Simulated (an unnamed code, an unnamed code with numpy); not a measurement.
```cif
data_algan2
_symmetry_space_group_name_H-M 'Ima2'
_symmetry_Int_Tables_number 46
_cell_length_a 6.2680
_cell_length_b 6.2681
_cell_length_c 8.8724
_cell_angle_alpha 90.000
_cell_angle_beta 90.000
_cell_angle_gamma 90.000
_cell_volume 348.58
loop_
_atom_site_label
_atom_site_type_symbol
_atom_site_symmetry_multiplicity
_atom_site_Wyckoff_symbol
_atom_site_fract_x
_atom_site_fract_y
_atom_site_fract_z
_atom_site_occupancy
Ga1 Ga 4 b 0.75000 0.25023 0.24997 1
Ga2 Ga 4 a 0.00000 0.50000 0.00022 1
Al1 Al 4 a 0.50000 0.50000 0.49978 1
Al2 Al 4 b 0.75000 0.74931 0.24997 1
N1 N 8 c 0.00545 0.24475 0.12501 1
N2 N 4 b 0.75000 0.99452 0.37238 1
N3 N 4 b 0.75000 0.50544 0.37765 1
_calc_subject 'AlGaN2 (alloy, x = 0.5, one random ordering in a cell of 16 atoms, cell built by hand): band edges, effective masses and transport'
_calc_method 'DFT r2SCAN, scalar-relativistic, plane waves, PAW; PAW set soft_1'
_calc_program 'unnamed code and the unnamed code with numpy post-processing'
_calc_settings_of_one_run 'cutoff 600 eV, 4×4×4 k-mesh, fixed occupations, PAW set soft 1'
_calc_cost '6 runs, 9.7 min in all on 4 threads of Intel Xeon at 2.50GHz (Skylake/Cascade Lake), shared host (the runs of this entry)'
_calc_notes 'The structure was built from a prototype and need not be the compound’s stable phase. Semilocal functionals usually give gaps that are too small, and light masses that are too light along with them. Spin–orbit coupling is left out, which can shift and split bands of the heavier elements.'
_calc_gap '3.314 eV, direct'
_calc_valence_band_maximum 'Γ'
_calc_conduction_band_minimum 'Γ'
_calc_electron_masses_m '0.236, 0.253, 0.259'
_calc_hole_masses_along_100_from_the_top_branch_down_m '1.08, 0.212'
_calc_hole_masses_along_001_from_the_top_branch_down_m '0.254, 1.3, 1.13'
_calc_seebeck_coefficient_at_300_k_p_type_1e19_cm_minus3_x_y_z '474, 479, 475 µV/K'
```

[Launcher and loader lines and one remark on files are left out of these logs.]

[Logs are printed without paths, hosts, clocks, repeated set-up lines and the standing remarks that a program may print on its own settings, such as how far it seeks lower states.]

[Hosts, paths, dates, database ids (printed as entryN), source tags and the programs' standing remarks are cut or masked in the printed files.]
